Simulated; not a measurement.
# Scatterers in a linear Tl chain, part 4 of 7

Wanted: T(E), conductance and thermopower of the chain with each of a few defects.

DFT PBE, plane waves, PAW; relaxation of a chain's period (the session's first sound run).

So far, conductance of the junction (G₀): step 5 (the open system, 14 atoms, spin none, defect HH set into …) 0.723. Also conductance of the lead as this run defines it (G₀): step 3 (the wire at its relaxed period) 2.99.

**7. Relaxation of the scattering region, 12 atoms, spin none, defect two Tl replaced by S, 2 periods apart**

This step: DFT PBE, plane waves, PAW; relaxation of a junction in a chain, ends held.

System of this step: linear Tl chain, two Tl replaced by S, 2 periods apart. The cell holds 12 atoms: 10 Tl and 2 S. Its edges and angles: a = 7.500 Å, b = 7.500 Å, c = 34.883 Å, α = 90.0°, β = 90.0°, γ = 90.0°. Regions: held atoms, 8 atoms (8 Tl); free atoms, 4 atoms (2 Tl and 2 S). Vacuum lies along a and b. The structure's axis is c.

4 atoms at the defect are free to relax, while 8 stay where the perfect chain has them, so that the ends still repeat as a lead.

The input, input.yaml:

```yaml
crystal:
  lattice:
    - [7.5, 0.0, 0.0]
    - [0.0, 7.5, 0.0]
    - [0.0, 0.0, 34.88281719]
  atoms:
    - { symbol: Tl, position: [0.5, 0.5, 0.0] }
    - { symbol: Tl, position: [0.5, 0.5, 0.086773422] }
    - { symbol: Tl, position: [0.5, 0.5, 0.173546845] }
    - { symbol: Tl, position: [0.5, 0.5, 0.260320267] }
    - { symbol: Tl, position: [0.5, 0.5, 0.34709369] }
    - { symbol: S, position: [0.5, 0.5, 0.423546845] }
    - { symbol: Tl, position: [0.5, 0.5, 0.5] }
    - { symbol: S, position: [0.5, 0.5, 0.576453155] }
    - { symbol: Tl, position: [0.5, 0.5, 0.65290631] }
    - { symbol: Tl, position: [0.5, 0.5, 0.739679733] }
    - { symbol: Tl, position: [0.5, 0.5, 0.826453155] }
    - { symbol: Tl, position: [0.5, 0.5, 0.913226578] }
kpoints:
  mp_grid: { grid: [1, 1, 2] }
scf:
  occupations: { method: fermi_dirac, width: 0.05 }
hamiltonian:
  xc: pbe
relax:
  constraints: [{ sites: [0, 1, 2, 3, 8, 9, 10, 11] }]
  f_tol: 0.03
  max_steps: 40
```

Started as:

```bash
$ dft run input.yaml --threads 4 --pin off --max-ram 8192MiB --backend cpu --events-out ev --progress --plain --runs-dir out
```

Numbers of over 12 decimals in the logs are rounded to 6 here.

Output:

```text
Warning: crystal.symmetry: narrowed to the stabiliser of the relax constraints — unitary ops 16 → 8; lowered at sites 4, 8 (the operations that carried what is held of a site onto what its image site leaves free; the constrained walk keeps no symmetry that its constraints do not admit)
[...]
Crystal: 12 atoms, lattice volume = 1962.158 Å³
Basis set: ecut = 420 eV, 38445 PW (Γ), exchange–correlation on 108×108×480 points (8 copies of the dense FFT grid, shifted against one another)
Bands: 86, of which v1, the nominal top of the filled ones, is band 71 counted from 1 (70 counted from 0)
Symmetry: 8 space group operations
k-points: 2
[...]
SCF iter   1: F=—  HF=-116236.345090 eV  |F-HF|=—  |Δ(HF+E_count)|=         —  Δρ=2.24e-3  dr2=2.73e0  ethr=1.77e-3  ⟨swp⟩=5.0  Hψ=559  notcnv=0
[...]
SCF iter   9: F=-116236.299001 eV  HF=-116236.299006 eV  |F-HF|=5.57e-6  |Δ(HF+E_count)|=   3.50e-6  Δρ=1.46e-5  dr2=1.04e-5  ethr=1.58e-8  ⟨swp⟩=4.0  Hψ=614  notcnv=0
SCF 1 converged in 9 iterations: F = -116236.299001 eV  dr2 = 1.04e-5
[...]
relax step   1: F+E_penalty+E_count = -116236.29900081 eV  Δ(F+E_penalty+E_count) = +0.000e0 eV  max|allowed force component| = 1.838e0 eV/Å  Δτ_max = 0.0000 Å  (9 SCF iters, dr2 threshold 2.25e-5 eV, accepted)
[...]
SCF iter   9: F=-116236.697136 eV  HF=-116236.697154 eV  |F-HF|=1.82e-5  |Δ(HF+E_count)|=   1.04e-5  Δρ=1.57e-5  dr2=2.49e-5  ethr=7.04e-8  ⟨swp⟩=3.0  Hψ=557  notcnv=0
SCF 2 converged in 9 iterations: F = -116236.697136 eV  dr2 = 2.49e-5
relax step   2: F+E_penalty+E_count = -116236.69713581 eV  Δ(F+E_penalty+E_count) = -3.981e-1 eV  max|allowed force component| = 9.579e-1 eV/Å  Δτ_max = 0.1975 Å  (9 SCF iters, dr2 threshold 1.00e-4 eV, accepted)
[...]
SCF iter   8: F=-116236.775713 eV  HF=-116236.775748 eV  |F-HF|=3.47e-5  |Δ(HF+E_count)|=   1.59e-6  Δρ=1.71e-5  dr2=4.25e-5  ethr=4.04e-8  ⟨swp⟩=4.0  Hψ=550  notcnv=0
SCF 3 converged in 8 iterations: F = -116236.775713 eV  dr2 = 4.25e-5
relax step   3: F+E_penalty+E_count = -116236.77571284 eV  Δ(F+E_penalty+E_count) = -7.858e-2 eV  max|allowed force component| = 7.654e-1 eV/Å  Δτ_max = 0.1950 Å  (8 SCF iters, dr2 threshold 5.73e-5 eV, accepted)
[...]
relax step   4: F+E_penalty+E_count = -116236.74013156 eV  Δ(F+E_penalty+E_count) = +3.558e-2 eV  max|allowed force component| = 7.990e-1 eV/Å  Δτ_max = 0.2000 Å  (7 SCF iters, dr2 threshold 1.00e-4 eV, rejected (line search))
[...]
relax step   5: F+E_penalty+E_count = -116236.81064780 eV  Δ(F+E_penalty+E_count) = -3.493e-2 eV  max|allowed force component| = 1.205e-1 eV/Å  Δτ_max = 0.0599 Å  (13 SCF iters, accepted)
[...]
relax step   6: F+E_penalty+E_count = -116236.81139227 eV  Δ(F+E_penalty+E_count) = -7.445e-4 eV  max|allowed force component| = 6.328e-2 eV/Å  Δτ_max = 0.0290 Å  (8 SCF iters, dr2 threshold 9.08e-7 eV, accepted)
SCF iter   1: F=—  HF=-116236.812573 eV  |F-HF|=—  |Δ(HF+E_count)|=         —  Δρ=1.33e-4  dr2=1.08e-3  ethr=8.98e-6  ⟨swp⟩=3.0  Hψ=400  notcnv=0  defer=1
[...]
SCF iter   9: F=-116236.812027 eV  HF=-116236.812027 eV  |F-HF|=1.91e-8  |Δ(HF+E_count)|=   6.62e-9  Δρ=5.69e-7  dr2=2.84e-8  ethr=7.04e-11  ⟨swp⟩=4.0  Hψ=608  notcnv=0
SCF 7 converged in 9 iterations: F = -116236.812027 eV  dr2 = 2.84e-8
relax step   7: F+E_penalty+E_count = -116236.81202677 eV  Δ(F+E_penalty+E_count) = -6.345e-4 eV  max|allowed force component| = 1.849e-2 eV/Å  Δτ_max = 0.0145 Å  (9 SCF iters, accepted)
SCF converged after 9 iterations
Free energy (F): -116236.812027 eV
[...]
Internal energy: -116236.587964 eV  (E = F + TS)
E sigma→0 (E₀):  -116236.699996 eV
Entropy (-TS):   -0.224062 eV (-18.672 meV/atom)
Fermi energy:    -1.177691 eV
[...]
--- Forces (eV/Å), atoms counted from 1 ---
  atom   1  Tl     0.00000000     0.00000000     0.03843792
  atom   2  Tl     0.00000000     0.00000000    -0.02560458
  atom   3  Tl     0.00000000     0.00000000    -0.34250167
  atom   4  Tl     0.00000000     0.00000000     0.31186101
  atom   5  Tl     0.00000000     0.00000000     0.00723943
  atom   6  S      0.00000000     0.00000000     0.01305956
  atom   7  Tl     0.00000000     0.00000000    -0.00084816
  atom   8  S      0.00000000     0.00000000     0.01849349
  atom   9  Tl    -0.00000000     0.00000000    -0.40999054
  atom  10  Tl    -0.00000000     0.00000000     0.07628530
  atom  11  Tl    -0.00000000     0.00000000     0.23742332
  atom  12  Tl    -0.00000000     0.00000000     0.07621494
  max |Σ_I F_I| component: 7.00e-5 eV/Å
--- Relaxed structure (7 steps of the walk, 6 accepted, 0 SCFs on fresh bases) ---
  F+E_penalty+E_count = -116236.81202677 eV   max|allowed force component| = 1.849e-2 eV/Å
  atoms:
    - { symbol: Tl, position: [0.5, 0.5, 0.0] }
    - { symbol: Tl, position: [0.5, 0.5, 0.086773] }
    - { symbol: Tl, position: [0.5, 0.5, 0.173546845] }
    - { symbol: Tl, position: [0.5, 0.5, 0.260320] }
    - { symbol: Tl, position: [0.5, 0.5, 0.355102] }
    - { symbol: S, position: [0.5, 0.5, 0.424165] }
    - { symbol: Tl, position: [0.5, 0.5, 0.503094] }
    - { symbol: S, position: [0.5, 0.5, 0.584565] }
    - { symbol: Tl, position: [0.5, 0.5, 0.652906] }
    - { symbol: Tl, position: [0.5, 0.5, 0.739679733] }
    - { symbol: Tl, position: [0.5, 0.5, 0.826453] }
    - { symbol: Tl, position: [0.5, 0.5, 0.913226578] }
```

It took 53 s on 4 threads of Intel Xeon Platinum 8259CL at 2.50GHz (Skylake/Cascade Lake), shared host; peak memory 2.2 GiB.

Step by step:

```
step  energy less that of the first step (eV)  largest force component (eV/Å)
   1                                   0.0000                          1.8384
   2                                  -0.3981                          0.9579
   3                                  -0.4767                          0.7654
   4                                  -0.4411                          0.7990
   5                                  -0.5116                          0.1205
   6                                  -0.5124                          0.0633
   7                                  -0.5130                          0.0185
```

Relaxation step 4 was tried and not accepted.

The atoms that moved most (Å):

```
atom     dx     dy     dz  length
  S8  0.000  0.000  0.283   0.283
 Tl5  0.000  0.000  0.279   0.279
 Tl7  0.000  0.000  0.108   0.108
  S6  0.000  0.000  0.022   0.022
```

Final coordinates:

```cif
data_structure
_symmetry_space_group_name_H-M 'P 1'
_symmetry_Int_Tables_number 1
_cell_length_a 7.5000
_cell_length_b 7.5000
_cell_length_c 34.8828
_cell_angle_alpha 90.000
_cell_angle_beta 90.000
_cell_angle_gamma 90.000
_cell_volume 1962.16
loop_
_atom_site_label
_atom_site_type_symbol
_atom_site_fract_x
_atom_site_fract_y
_atom_site_fract_z
_atom_site_occupancy
Tl1 Tl 0.50000 0.50000 0.00000 1
Tl2 Tl 0.50000 0.50000 0.08677 1
Tl3 Tl 0.50000 0.50000 0.17355 1
Tl4 Tl 0.50000 0.50000 0.26032 1
Tl5 Tl 0.50000 0.50000 0.35510 1
S6 S 0.50000 0.50000 0.42416 1
Tl7 Tl 0.50000 0.50000 0.50309 1
S8 S 0.50000 0.50000 0.58456 1
Tl9 Tl 0.50000 0.50000 0.65291 1
Tl10 Tl 0.50000 0.50000 0.73968 1
Tl11 Tl 0.50000 0.50000 0.82645 1
Tl12 Tl 0.50000 0.50000 0.91323 1
```

This step gave:

* energy at zero smearing: -116236.7000 eV

The largest force component on a free atom ends at 0.018 eV/Å, under the limit of 0.03. The first S ends nearest to Tl at 2.41 Å and Tl at 2.75 Å.

**8. Transmission, 12 atoms, spin none, defect two Tl replaced by S, 2 periods apart**

This step: DFT PBE, plane waves, PAW; transmission of a junction in a chain.

The transmission is computed for this geometry in the same way.

The input, input.yaml:

```yaml
crystal:
  lattice:
    - [7.5, 0.0, 0.0]
    - [0.0, 7.5, 0.0]
    - [0.0, 0.0, 34.88281719]
  atoms:
    - { symbol: Tl, position: [0.5, 0.5, 0.0] }
    - { symbol: Tl, position: [0.5, 0.5, 0.086773422] }
    - { symbol: Tl, position: [0.5, 0.5, 0.173546845] }
    - { symbol: Tl, position: [0.5, 0.5, 0.260320267] }
    - { symbol: Tl, position: [0.5, 0.5, 0.3551024623] }
    - { symbol: S, position: [0.5, 0.5, 0.4241646254] }
    - { symbol: Tl, position: [0.5, 0.5, 0.5030939128] }
    - { symbol: S, position: [0.5, 0.5, 0.5845646704] }
    - { symbol: Tl, position: [0.5, 0.5, 0.65290631] }
    - { symbol: Tl, position: [0.5, 0.5, 0.739679733] }
    - { symbol: Tl, position: [0.5, 0.5, 0.826453155] }
    - { symbol: Tl, position: [0.5, 0.5, 0.913226578] }
kpoints:
  mp_grid: { grid: [1, 1, 4] }
scf:
  occupations: { method: fermi_dirac, width: 0.05 }
hamiltonian:
  xc: pbe
output:
  transmission:
    e_range: [-2, 2]
    de: 0.035
    kmesh: [1, 1]
    reduced_basis: true
    leads: [[11, 0]]
  dos: { projected: true, e_range: [-4, 3] }
  write_potential: true
  write_density: true
  volumetric_format: npy
```

Output:

```text
[...]
Crystal: 12 atoms, lattice volume = 1962.158 Å³
Basis set: ecut = 420 eV, 38445 PW (Γ)
Bands: 86, of which v1, the nominal top of the filled ones, is band 71 counted from 1 (70 counted from 0)
Symmetry: 8 space group operations
[...]
k-points: 3 of 4 (time reversal used)
[...]
SCF iter   1: F=—  HF=-116236.915643 eV  |F-HF|=—  |Δ(HF+E_count)|=         —  Δρ=2.43e-3  dr2=2.33e0  ethr=1.77e-3  ⟨swp⟩=5.3  Hψ=1008  notcnv=0
[...]
SCF iter  14: F=-116236.824470 eV  HF=-116236.824470 eV  |F-HF|=4.09e-8  |Δ(HF+E_count)|=  2.62e-10  Δρ=9.33e-7  dr2=6.87e-8  ethr=7.04e-11  ⟨swp⟩=7.3  Hψ=743  notcnv=0
SCF 1 converged in 14 iterations: F = -116236.824470 eV  dr2 = 6.87e-8
[...]
transmission: 44 of 264 steps passed
transmission: 88 of 264 steps passed
[...]
transmission: 264 of 264 steps passed
[...]
SCF converged after 14 iterations
Free energy (F): -116236.824470 eV
[...]
Internal energy: -116236.609267 eV  (E = F + TS)
E sigma→0 (E₀):  -116236.716869 eV
Entropy (-TS):   -0.215203 eV (-17.934 meV/atom)
Fermi energy:    -1.182091 eV
[...]
--- Band table (eV) ---
  k-point 0: bands = [... 67 lower, -2.0356, -1.6699, -1.2578, -1.2578, -1.1147, -1.1147, -0.7902, -0.7902, ... 11 higher]
  k-point 1: bands = [... 67 lower, -2.2228, -1.4425, -1.2568, -1.2568, -1.1171, -1.1171, -0.7866, -0.7866, ... 11 higher]
  k-point 2: bands = [... 67 lower, -2.2707, -1.2558, -1.2558, -1.2402, -1.1194, -1.1194, -0.7830, -0.7830, ... 11 higher]
--- Transmission ---
  basis      : 497 plane waves across, 44 finite elements along
  points     : 1, standing for a mesh of 1 x 1
[...]
filled         : 38.2 meV under the level at which it is neutral
    channels       : 3.000000e0 a spin
[...]
junction   : crystal 0 to crystal 0, 1.51 to 33.37 Å
    transmission   : 3.636372e-1 a spin
[...]
conductance    : 4.9941e13 S/m² at 300 K (5.0445e13 on every other energy)
[...]
resistance     : 1.7568e-2 Ω µm² beyond half of each lead's own
```

Wall time 57 s (4 threads); peak memory 2.3 GiB.

This step gave:

| Item | Value |
| --- | --- |
| energy at zero smearing | -116236.7169 eV |
| transmission at the energy nearest the Fermi level, one spin | 0.3636 |
| step of the lead's Hamiltonian | 21.8 meV |
| conductance of the junction | 0.3626 G₀ |

Transmission, one spin against energy, zero at the Fermi level:

```
energy (eV)  transmission, one spin
     -2.000                       0
     -1.895                       0
     -1.790                       0
     -1.685                       0
     -1.615                       0
     -1.510                       0
     -1.405                       0
     -1.300                       0
     -1.195                       0
     -1.090                   0.577
     -0.985                   0.661
     -0.915                   0.647
     -0.810                   0.614
     -0.705                   0.577
     -0.600                   0.541
     -0.495                   0.506
     -0.390                   0.471
     -0.285                   0.439
     -0.215                   0.418
     -0.110                   0.388
     -0.005                   0.364
      0.100                   0.337
      0.205                   0.313
      0.310                   0.292
      0.415                   0.273
      0.485                   0.261
      0.590                   0.245
      0.695                   0.232
      0.800                   0.220
      0.905                   0.210
      1.010                   0.202
      1.115                   0.196
      1.185                   0.193
      1.290                   0.191
      1.395                   0.192
      1.500                   0.198
      1.605                   0.211
      1.710                   0.238
      1.815                   0.292
      1.885                   0.359
```

The open channels of the lead, one spin by energy, zero at the Fermi level:

energy (eV), open channels of the lead, one spin and a bar:
```
    -2.00       0.00 
    -1.90       0.00 
    -1.79       0.00 
    -1.69       0.00 
    -1.58       0.00 
    -1.48       0.00 
    -1.37       0.00 
    -1.23       0.00 
    -1.12       1.00 ##########
    -1.02       1.00 ##########
    -0.92       1.00 ##########
    -0.81       1.00 ##########
    -0.70       1.00 ##########
    -0.60       1.00 ##########
    -0.49       1.00 ##########
    -0.39       1.00 ##########
    -0.28       1.00 ##########
    -0.18       1.00 ##########
    -0.07       3.00 ##############################
    -0.01       3.00 ##############################
     0.07       3.00 ##############################
     0.17       3.00 ##############################
     0.28       3.00 ##############################
     0.38       3.00 ##############################
     0.48       3.00 ##############################
     0.59       3.00 ##############################
     0.69       3.00 ##############################
     0.80       3.00 ##############################
     0.91       3.00 ##############################
     1.01       3.00 ##############################
     1.11       3.00 ##############################
     1.22       3.00 ##############################
     1.36       3.00 ##############################
     1.47       3.00 ##############################
     1.57       3.00 ##############################
     1.68       3.00 ##############################
     1.78       3.00 ##############################
     1.89       3.00 ##############################
     1.99       3.00 ##############################
```

Projected DOS an atom over height of the atomic layer and energy from the Fermi level. Layers: Tl Tl Tl Tl Tl S Tl S Tl Tl Tl Tl (hydrogen named only where alone); broadened by a Gaussian of 0.15 eV, since few k-points sample the long cell.

Ten even steps from '_' (0.00 states/eV) to '@' (7.90 states/eV), each cell a mean:
```
::__::....______..__::__
__..__..____________....
__--__::__________::..--
....__::__________..__..
--....::__________--....
..::----__________----::
::::--::__________::--::
....____________________
________________________
__________==__::________
________..@@..@@..______
__________--__++________
________________________
______________..________
________________________
________________________
________________________
________________________
________________________
________________________
________________________
________________________
```
Columns: height of the atomic layer (Å) from 0 to 31.9 (not evenly spaced); rows upwards: energy from the Fermi level (eV) from -3.98 to 1.47.

The conductance is 0.363 G₀, with 3 channels a spin open in the lead. The lead's Hamiltonian steps by 21.8 meV, which the program lets pass, though it counts in the error estimate.

[end of part 4 of 7]

[Logs are printed without paths, hosts, clocks, repeated set-up lines and the standing remarks that a program may print on its own settings, such as how far it seeks lower states.]

[Hosts, paths, dates, database ids (printed as entryN), source tags and the programs' standing remarks are cut or masked in the printed files.]
